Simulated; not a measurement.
## The 2H-WSTe bilayer (2H stacking) between two gates

How do the bands of the 2H-WSTe bilayer (2H stacking) follow a displacement field between two gates?

Main program and level: unnamed code; plane-wave DFT, PBE-D3(BJ), built-in PAW.

## 1. Set-up

The cell holds 6 atoms: 2 Te, 2 W and 2 S. Cell: a = 3.365 Å, b = 3.365 Å, c = 52.177 Å, α = 90.0°, β = 90.0°, γ = 120.0°. Regions: layer 1: 2H-WSTe, 3 atoms (1 Te, 1 W and 1 S); layer 2: 2H-WSTe, 3 atoms (1 Te, 1 W and 1 S). Vacuum lies along c.

## 2. Relaxation

The starting cell is a guess, so the in-plane lattice and the atoms are relaxed first, with the slab cut off from its images along the normal.

input.yaml reads:

```yaml
crystal:
  lattice:
    - [3.365, 0.0, 0.0]
    - [-1.6825, 2.9141754837, 0.0]
    - [0.0, 0.0, 52.1773003816]
  atoms:
    - { symbol: Te, position: [0.3333333333, 0.6666666667, 0.3986407853] }
    - { symbol: W, position: [0.0, 0.0, 0.4388139779] }
    - { symbol: S, position: [0.3333333333, 0.6666666667, 0.4698144598] }
    - { symbol: Te, position: [0.0, 0.0, 0.5301855402] }
    - { symbol: W, position: [0.3333333333, 0.6666666667, 0.5703587328] }
    - { symbol: S, position: [0.0, 0.0, 0.6013592147] }
  periodic: [true, true, false]
kpoints:
  mp_grid: { grid: [12, 12, 1] }
hamiltonian:
  xc: pbe
  dispersion: d3bj
scf:
  occupations: { method: fermi_dirac, width: 0.05 }
  convergence: { dr2_threshold: 1.0e-09 }
relax:
  f_tol: 0.004
  max_steps: 90
  cell: {}
output:
  write_potential: true
  write_density: true
  volumetric_format: npy
```

Started as:

```bash
$ dft run input.yaml --threads 4 --pin off --max-ram 8192MiB --backend cpu --events-out ev --progress --plain --runs-dir out
```

Numbers of over 12 decimals in the logs are rounded to 6 here.

What it wrote:

```text
Warning: relax.cell: scf.convergence.dr2_threshold = 1e-9 eV is looser than the 1.41701502635e-10 eV advised for a relaxation that steers and ends on the stress (1e-10 eV for each atom of the cell: 6, times the square of relax.cell.stress_2d_tol = 0.05 N/m over 20.6 Å (the atoms' height at the walk's start and 5 Å past either face), 2.430e-2 GPa, over a crystal's default 0.05). What an SCF threshold leaves in a stress goes as its square root, and in the free energy as the threshold itself, and one threshold admits the most on a small cell: [figures from the program's tests cut] Set scf.convergence.dr2_threshold to 1.41701502635e-10 eV or tighter. [rest of the remark cut]
Engine: dft, x86_64-unknown-linux-gnu
Pseudopotentials: kind: paw
Pseudopotential: Te, paw, valence charge 16, recommended cutoff 420 eV (normal), Te.paw
Pseudopotential: W, paw, valence charge 14, recommended cutoff 420 eV (normal), W.paw
Pseudopotential: S, paw, valence charge 6, recommended cutoff 420 eV (normal), S.paw
Functional definition: PBE
  parameter kappa = 0.804
  parameter beta = 0.066725
  exchange = pbe_x(kappa = kappa, mu = beta*pi^2/3)
  correlation = pbe_c(beta = beta)
Crystal: 6 atoms, lattice volume = 511.661 Å³
Basis set: ecut = 420 eV, 10087 PW (Γ), exchange–correlation on 48×48×720 points (8 copies of the dense FFT grid, shifted against one another)
Bands: 44, of which v1, the nominal top of the filled ones, is band 36 counted from 1 (35 counted from 0)
Symmetry: 6 space group operations
Space group: P3m1 (ITA 156), of the structure as read, at distance tolerance 8.0e-5 Å
k-points: 19 of 144 (time reversal used)
Non-local potential: Te, projectors of the file, l = 0: 2, l = 1: 2, l = 2: 2, l = 3: 2
Non-local potential: W, projectors of the file, l = 0: 3, l = 1: 2, l = 2: 2, l = 3: 1
Non-local potential: S, projectors of the file, l = 0: 2, l = 1: 2, l = 2: 2
PAW form: soft (Blöchl's): semilocal exchange-correlation on the pseudo side does not see the compensation charge
PAW one-centre angular grid: Te, 590 points (default); XC on 64 Gauss nodes
PAW one-centre angular grid: W, 590 points (default); XC on 64 Gauss nodes
PAW one-centre angular grid: S, 110 points (default); XC on 64 Gauss nodes
Initial density: superposition of atomic densities (neutral atoms: chi_scale 0, normalization atom), corrected by the library's trained network
Initial wavefunctions: pseudopotential atomic-orbital guess
Functional: x = pbe(κ = 0.804, μ = 0.219515), c = pbe(β = 0.066725)
SCF iter   1: F=—  HF=-36537.623034 eV  |F-HF|=—  |Δ(HF+E_count)|=         —  Δρ=3.27e-3  dr2=6.90e-1  ethr=1.77e-3  ⟨swp⟩=16.6  Hψ=5502  notcnv=0
preconditioner: auto → Resta (q_TF=auto, 1.968 Å⁻¹)  ε∞=2.8  [insulator: Δε(μ)=0.852 eV  Ē_g=7.339 eV  σ=0.050 eV  W_gap=1.00  n_scr=32 (ndim 8)  ℏωp=9.8 eV  f_vac=0.723  D(μ)=0.00/eV (n_scr^D=0)  ε∞_Penn≈2.8  vacuum switching on, ρ_ref=3.9e-3 e/Å³]
SCF iter   2: F=—  HF=-36537.998514 eV  |F-HF|=—  |Δ(HF+E_count)|=   3.75e-1  Δρ=1.57e-2  dr2=7.10e1  ethr=9.58e-4  ⟨swp⟩=4.2  Hψ=1626  notcnv=0  defer=37  recentre
preconditioner: auto → LDOS  [metal: Δε(μ)=0.014 eV  Ē_g=7.268 eV  σ=0.050 eV  W_gap=0.07  n_scr=32 (ndim 8)  ℏωp=9.8 eV  f_vac=0.723  D(μ)=8.22/eV (n_scr^D=28)  β→1.0]
SCF iter   3: F=—  HF=-36537.616755 eV  |F-HF|=—  |Δ(HF+E_count)|=   3.82e-1  Δρ=2.92e-3  dr2=6.26e-1  ethr=9.58e-4  ⟨swp⟩=3.8  Hψ=1466  notcnv=0  defer=17
SCF iter   4: F=—  HF=-36537.600759 eV  |F-HF|=—  |Δ(HF+E_count)|=   1.60e-2  Δρ=2.55e-3  dr2=4.95e-1  ethr=8.69e-4  ⟨swp⟩=1.8  Hψ=1111  notcnv=0  defer=15
SCF iter   5: F=—  HF=-36537.582059 eV  |F-HF|=—  |Δ(HF+E_count)|=   1.87e-2  Δρ=1.84e-3  dr2=2.98e-1  ethr=6.88e-4  ⟨swp⟩=1.9  Hψ=1008  notcnv=0  defer=17
SCF iter   6: F=—  HF=-36537.550336 eV  |F-HF|=—  |Δ(HF+E_count)|=   3.17e-2  Δρ=6.17e-4  dr2=2.24e-2  ethr=4.14e-4  ⟨swp⟩=4.3  Hψ=1477  notcnv=0  defer=29
SCF iter   7: F=—  HF=-36537.549105 eV  |F-HF|=—  |Δ(HF+E_count)|=   1.23e-3  Δρ=3.76e-4  dr2=4.69e-3  ethr=3.12e-5  ⟨swp⟩=3.0  Hψ=1425  notcnv=0  defer=23
SCF iter   8: F=—  HF=-36537.548913 eV  |F-HF|=—  |Δ(HF+E_count)|=   1.93e-4  Δρ=1.82e-4  dr2=5.21e-4  ethr=6.51e-6  ⟨swp⟩=2.6  Hψ=1146  notcnv=0  defer=23
SCF iter   9: F=—  HF=-36537.548975 eV  |F-HF|=—  |Δ(HF+E_count)|=   6.27e-5  Δρ=9.06e-5  dr2=6.90e-4  ethr=7.23e-7  ⟨swp⟩=3.0  Hψ=1406  notcnv=0  defer=23
SCF iter  10: F=—  HF=-36537.548958 eV  |F-HF|=—  |Δ(HF+E_count)|=   1.76e-5  Δρ=4.68e-5  dr2=4.75e-5  ethr=7.23e-7  ⟨swp⟩=2.6  Hψ=986  notcnv=0  defer=23
SCF iter  11: F=—  HF=-36537.548890 eV  |F-HF|=—  |Δ(HF+E_count)|=   6.78e-5  Δρ=2.23e-5  dr2=2.88e-5  ethr=6.60e-8  ⟨swp⟩=2.8  Hψ=1301  notcnv=0  defer=23
SCF iter  12: F=—  HF=-36537.548891 eV  |F-HF|=—  |Δ(HF+E_count)|=   9.22e-7  Δρ=1.09e-5  dr2=5.93e-6  ethr=4.00e-8  ⟨swp⟩=1.8  Hψ=974  notcnv=0  defer=23
SCF iter  13: F=—  HF=-36537.548767 eV  |F-HF|=—  |Δ(HF+E_count)|=   1.24e-4  Δρ=7.58e-6  dr2=4.27e-6  ethr=8.23e-9  ⟨swp⟩=2.1  Hψ=1064  notcnv=0  defer=23
SCF iter  14: F=—  HF=-36537.548767 eV  |F-HF|=—  |Δ(HF+E_count)|=   4.85e-8  Δρ=2.20e-6  dr2=2.07e-7  ethr=5.93e-9  ⟨swp⟩=1.6  Hψ=892  notcnv=0  defer=22
SCF iter  15: F=—  HF=-36537.548767 eV  |F-HF|=—  |Δ(HF+E_count)|=   2.65e-8  Δρ=1.10e-6  dr2=9.47e-9  ethr=2.88e-10  ⟨swp⟩=2.8  Hψ=1320  notcnv=0  defer=22
SCF iter  16: F=—  HF=-36537.548767 eV  |F-HF|=—  |Δ(HF+E_count)|=   1.22e-8  Δρ=9.71e-7  dr2=2.66e-8  ethr=1.32e-11  ⟨swp⟩=3.5  Hψ=1869  notcnv=0  defer=22
SCF iter  17: F=—  HF=-36537.548767 eV  |F-HF|=—  |Δ(HF+E_count)|=   1.73e-9  Δρ=2.58e-7  dr2=2.27e-9  ethr=1.32e-11  ⟨swp⟩=3.1  Hψ=1415  notcnv=0  defer=22
SCF iter  18: F=-36537.548767 eV  HF=-36537.548767 eV  |F-HF|=1.75e-10  |Δ(HF+E_count)|=  3.93e-10  Δρ=1.16e-7  dr2=2.25e-10  ethr=1.39e-12  ⟨swp⟩=12.6  Hψ=6670  notcnv=0
SCF 1 converged in 18 iterations: F = -36537.548767 eV  dr2 = 2.25e-10
  greatest PAW one-centre occupation: 1.000 electrons in one spin orbital (limit 2), on the W atom at site 4 (counted from 0), in its partial waves of l = 0
relax step   1: F+E_penalty+E_count = -36537.54876726 eV  Δ(F+E_penalty+E_count) = +0.000e0 eV  max|allowed force component| = 2.160e0 eV/Å  Δτ_max = 0.0000 Å  P = -12.243 N/m  Ω = 511.661 Å³  fix = [c, alpha, beta]  reactions: c -0.000 N/m  (18 SCF iters, accepted)
Crystal: 6 atoms, lattice volume = 503.129 Å³
Basis set: ecut = 420 eV, 9943 PW (Γ), exchange–correlation on 48×48×720 points (8 copies of the dense FFT grid, shifted against one another)
Initial density: handed on by an earlier stage of this run
Initial wavefunctions: those handed on with the density
[...]
SCF iter   9: F=—  HF=-36538.357096 eV  |F-HF|=—  |Δ(HF+E_count)|=   3.15e-6  Δρ=1.24e-5  dr2=6.45e-7  ethr=1.74e-8  ⟨swp⟩=3.2  Hψ=1376  notcnv=0  defer=25
SCF iter  10: F=—  HF=-36538.356969 eV  |F-HF|=—  |Δ(HF+E_count)|=   1.26e-4  Δρ=4.61e-6  dr2=3.30e-7  ethr=8.95e-10  ⟨swp⟩=3.4  Hψ=1764  notcnv=0  defer=25
SCF iter  11: F=—  HF=-36538.356969 eV  |F-HF|=—  |Δ(HF+E_count)|=   1.39e-8  Δρ=1.28e-6  dr2=1.24e-8  ethr=4.59e-10  ⟨swp⟩=3.0  Hψ=1320  notcnv=0  defer=25
SCF iter  12: F=—  HF=-36538.356969 eV  |F-HF|=—  |Δ(HF+E_count)|=   6.54e-9  Δρ=6.58e-7  dr2=2.54e-9  ethr=1.72e-11  ⟨swp⟩=3.9  Hψ=1886  notcnv=0  defer=25
SCF iter  13: F=-36538.356969 eV  HF=-36538.356969 eV  |F-HF|=1.43e-9  |Δ(HF+E_count)|=   2.93e-9  Δρ=2.27e-7  dr2=1.80e-10  ethr=1.39e-12  ⟨swp⟩=13.3  Hψ=6913  notcnv=0
SCF 3 converged in 13 iterations: F = -36538.356969 eV  dr2 = 1.80e-10
relax step   3: F+E_penalty+E_count = -36538.35696937 eV  Δ(F+E_penalty+E_count) = -6.642e-2 eV  max|allowed force component| = 1.424e-1 eV/Å  Δτ_max = 0.1927 Å  P = -0.265 N/m  Ω = 498.452 Å³  energy of the carried Pulay correction = +6.169e-4 eV  fix = [c, alpha, beta]  reactions: c -0.000 N/m  (13 SCF iters, accepted)
[...]
relax step   4: F+E_penalty+E_count = -36538.35535721 eV  Δ(F+E_penalty+E_count) = +1.612e-3 eV  max|allowed force component| = 5.384e-2 eV/Å  Δτ_max = 0.1065 Å  P = +0.140 N/m  Ω = 499.757 Å³  energy of the carried Pulay correction = +5.552e-4 eV  fix = [c, alpha, beta]  (13 SCF iters, rejected (line search))
[...]
relax step   5: F+E_penalty+E_count = -36538.36023789 eV  Δ(F+E_penalty+E_count) = -3.269e-3 eV  max|allowed force component| = 1.431e-2 eV/Å  Δτ_max = 0.0346 Å  P = +0.050 N/m  Ω = 499.307 Å³  energy of the carried Pulay correction = +5.764e-4 eV  fix = [c, alpha, beta]  reactions: c +0.000 N/m  (13 SCF iters, accepted)
[...]
relax step   6: F+E_penalty+E_count = -36538.36035997 eV  Δ(F+E_penalty+E_count) = -1.221e-4 eV  max|allowed force component| = 3.279e-3 eV/Å  Δτ_max = 0.0115 Å  P = +0.013 N/m  Ω = 499.582 Å³  energy of the carried Pulay correction = +5.634e-4 eV  fix = [c, alpha, beta]  reactions: c +0.000 N/m  (10 SCF iters, accepted)
Initial wavefunctions: pseudopotential atomic-orbital guess (no wavefunctions were taken with the density)
iter 1 solved again at ethr=1.89e-7 eV; its pass at ethr=3.10e-3 eV (dr2=1.36e-4 eV) is discarded
SCF iter   1: F=—  HF=-36538.359946 eV  |F-HF|=—  |Δ(HF+E_count)|=         —  Δρ=1.90e-5  dr2=2.49e-7  ethr=1.89e-7  ⟨swp⟩=6.5  Hψ=9817  notcnv=0
preconditioner: auto → LDOS  [insulator: Δε(μ)=0.231 eV  Ē_g=7.946 eV  σ=0.050 eV  W_gap=0.76  n_scr=32 (ndim 8)  ℏωp=10.0 eV  f_vac=0.736  D(μ)=0.32/eV (n_scr^D=4)  ε∞_Penn≈2.6  β→1.0]
SCF iter   2: F=—  HF=-36538.359744 eV  |F-HF|=—  |Δ(HF+E_count)|=   2.02e-4  Δρ=3.06e-6  dr2=3.76e-8  ethr=3.46e-10  ⟨swp⟩=5.0  Hψ=2702  notcnv=0
SCF iter   3: F=—  HF=-36538.359744 eV  |F-HF|=—  |Δ(HF+E_count)|=   9.80e-9  Δρ=1.79e-6  dr2=1.28e-7  ethr=5.22e-11  ⟨swp⟩=3.1  Hψ=1871  notcnv=0
SCF iter   4: F=—  HF=-36538.359744 eV  |F-HF|=—  |Δ(HF+E_count)|=   9.30e-9  Δρ=1.08e-6  dr2=4.16e-8  ethr=5.22e-11  ⟨swp⟩=3.2  Hψ=1458  notcnv=0
SCF iter   5: F=—  HF=-36538.359744 eV  |F-HF|=—  |Δ(HF+E_count)|=   3.28e-9  Δρ=5.22e-7  dr2=6.79e-9  ethr=5.22e-11  ⟨swp⟩=2.1  Hψ=1002  notcnv=0
SCF iter   6: F=-36538.359744 eV  HF=-36538.359744 eV  |F-HF|=2.91e-10  |Δ(HF+E_count)|=  6.62e-10  Δρ=1.43e-7  dr2=3.35e-10  ethr=1.39e-12  ⟨swp⟩=15.5  Hψ=8003  notcnv=0
SCF 7 converged in 6 iterations: F = -36538.359744 eV  dr2 = 3.35e-10
relax step   7: F+E_penalty+E_count = -36538.35974355 eV  Δ(F+E_penalty+E_count) = +6.164e-4 eV  max|allowed force component| = 3.276e-3 eV/Å  Δτ_max = 0.0000 Å  P = +0.017 N/m  Ω = 499.582 Å³  fix = [c, alpha, beta]  reactions: c +0.000 N/m  stress off target by 1.69e-2 N/m on what of the cell is left free  SCF on the basis re-selected at this cell (its energy is not comparable with the rows above)  (6 SCF iters)
basis re-selected at this cell: Δ(F+E_penalty+E_count) = +6.164e-4 eV, ΔP = +0.004 N/m vs the last step (what re-selecting the basis moved, of the pressure what is left beyond the Pulay correction that the steps carried, after the strain that the cell walked since its last selection, with what the two solves' SCF thresholds leave and, on support functions, any second-order correction that the steps lacked; it is no m [...]
WARN: The output density's exchange-correlation potential varies sharply where the density is thin. Do not read a vacuum level from v_tot or v_xc, or from such a field of the output density. On a cell that repeats whose density bears no net charge and no dipole along the vacuum's axis use v_es (v_loc + v_h of the components); under efield.dipole_correction with no amplitude use v_es + v_field, which holds any externa [...]
SCF converged after 6 iterations
Free energy (F): -36538.359744 eV
Harris-Foulkes:  -36538.359744 eV  (|F-HF|=2.91e-10)
Internal energy: -36538.356181 eV  (E = F + TS)
E sigma→0 (E₀):  -36538.357962 eV
Entropy (-TS):   -0.003563 eV (-0.594 meV/atom)
Fermi energy:    -4.376924 eV
--- Per-component energies (eV) ---
  E_band       = -2037.915092
  E_kinetic    = 1480.554895
  E_local      = -445523.306089  (includes V_loc(G=0)·N_el)
  E_nonlocal   = -561.019524
  E_hartree    = 222225.548517
  E_xc         = -978.586751
  E_vxc        = -863.477826  (∫ρ·V_xc dr)
  E_paw        = -27651.503874  (= ΣΔE_a)
  E_vpaw       = -1021.766458  (= ΣTr[D̂ρ^β])
  E_aug_tail   = -0.000493  (compensation charges beyond the density's cutoff)
  E_ewald      = 214472.483423
  E_disp       = -2.526285  (pairwise vdW)
  E_smearing   = -0.003563  (= −TS)
  E_closure    = -0.000000  (closes the sum)
  Σ components = -36538.359744   (vs F -36538.359744, Δ=0.00e0)
--- Forces (eV/Å), atoms counted from 1 ---
  atom   1  Te    -0.00000000    -0.00000000     0.00115085
  atom   2  W      0.00000000     0.00000000    -0.00327582
  atom   3  S     -0.00000000     0.00000000     0.00108407
  atom   4  Te     0.00000000     0.00000000     0.00099824
  atom   5  W      0.00000000    -0.00000000    -0.00189345
  atom   6  S      0.00000000    -0.00000000     0.00193670
  max |Σ_I F_I| component: 5.86e-7 eV/Å
--- 2D stress c σ (N/m, compression-positive) ---
        0.016882       0.000000       0.000000
        0.000000       0.016882       0.000000
        0.000000       0.000000       0.000000
  P = ½ c Tr σ = 0.0169 N/m
--- Band table (eV; the first three rows and the last of 19) ---
  k-point 0: bands = [... 32 lower, -5.3216, -5.3216, -5.1658, -4.4448, -2.8698, -2.8698, -1.9657, -1.7595, ... 4 higher]
  k-point 1: bands = [... 32 lower, -5.6035, -5.4214, -5.2043, -4.5119, -2.9150, -2.8014, -2.4130, -1.8731, ... 4 higher]
  k-point 2: bands = [... 32 lower, -6.1175, -5.6352, -5.5766, -4.7674, -3.4582, -2.8798, -2.7815, -2.2471, ... 4 higher]
  k-point 18: bands = [... 32 lower, -7.6627, -6.6892, -5.8474, -4.7809, -4.1549, -3.2194, -3.0629, -2.2372, ... 4 higher]
  the weakly bound empty levels are not read free of the cell's end (no_gap_told)
--- Relaxed structure (6 steps of the walk, 5 accepted, 1 SCFs on fresh bases) ---
  F+E_penalty+E_count = -36538.35974355 eV   max|allowed force component| = 3.276e-3 eV/Å   (the final SCF, on the basis selected at the relaxed cell)
  cell:  # Å, volume = 499.5823 Å³
    - [3.325044, 0.0, 0]
    - [-1.662522, 2.879573, 0]
    - [0, 0, 52.1773003816]
  atoms:
    - { symbol: Te, position: [0.333333, 0.666667, 0.405457] }
    - { symbol: W, position: [3.9455512551623084e-18, -2.775557561562891e-17, 0.442252] }
    - { symbol: S, position: [0.333333, 0.666667, 0.470767] }
    - { symbol: Te, position: [-7.759132563676721e-19, -2.7755575615628907e-17, 0.529509] }
    - { symbol: W, position: [0.333333, 0.666667, 0.566343] }
    - { symbol: S, position: [-7.477813142439462e-18, -2.775557561562891e-17, 0.594844] }
```

Elapsed: 79 s, on 4 threads of Intel Xeon Platinum 8488C (Sapphire Rapids), shared host; peak memory 1.1 GiB.

The steps of the relaxation:

| step | energy less that of the first step (eV) | largest force component (eV/Å) | volume (Å³) |
| --- | --- | --- | --- |
| 1 | 0.0000 | 2.1596 | 511.66 |
| 2 | -0.7418 | 0.8967 | 503.13 |
| 3 | -0.8082 | 0.1424 | 498.45 |
| 4 | -0.8066 | 0.0538 | 499.76 |
| 5 | -0.8115 | 0.0143 | 499.31 |
| 6 | -0.8116 | 0.0033 | 499.58 |
| 7* | -0.8110 | 0.0033 | 499.58 |

Relaxation steps marked * repeat the geometry before them on a plane-wave basis chosen anew for their cell, so energy and pressure can jump there. Relaxation step 4 was tried and not accepted.

Forces are held to the 6 operations that the run works with; a distortion that breaks them can't arise in this run.

| cell as run | before | after | change |
| --- | --- | --- | --- |
| a (Å) | 3.365 | 3.325 | -1.2 % |
| b (Å) | 3.365 | 3.325 | -1.2 % |

The atoms that moved most (Å, along periodic axes as changes of fractional coordinates times the final cell, across vacuum about the mean position):

```csv
atom,dx,dy,dz,length
Te1,0.000,0.000,0.356,0.356
S6,0.000,0.000,-0.340,0.340
W5,0.000,0.000,-0.210,0.210
W2,0.000,0.000,0.179,0.179
S3,0.000,0.000,0.050,0.050
Te4,0.000,0.000,-0.035,0.035
```

Final coordinates:

```xyz
6
Lattice="3.3250 0.0000 0.0000 -1.6625 2.8796 0.0000 0.0000 0.0000 52.1773" Properties=species:S:1:pos:R:3
Te    0.0000    1.9197   21.1557
W     0.0000    0.0000   23.0755
S     0.0000    1.9197   24.5634
Te    0.0000    0.0000   27.6284
W     0.0000    1.9197   29.5503
S     0.0000    0.0000   31.0373
```

This step gave:

```yaml
energy_at_zero_smearing: -36538.3580 eV
```

The lattice constant a goes from 3.365 to 3.325 Å.

(Part 1 of 3 ends here.)

[Logs are printed without paths, hosts, clocks, repeated set-up lines and the standing remarks that a program may print on its own settings, such as how far it seeks lower states.]

[Hosts, paths, dates, database ids (printed as entryN), source tags and the programs' standing remarks are cut or masked in the printed files.]

[Maps of the electrostatic potential energy from the program leave out the sawtooth potential of an applied field or a dipole correction, so their vacuum need not be flat; planar profiles and work functions include it.]
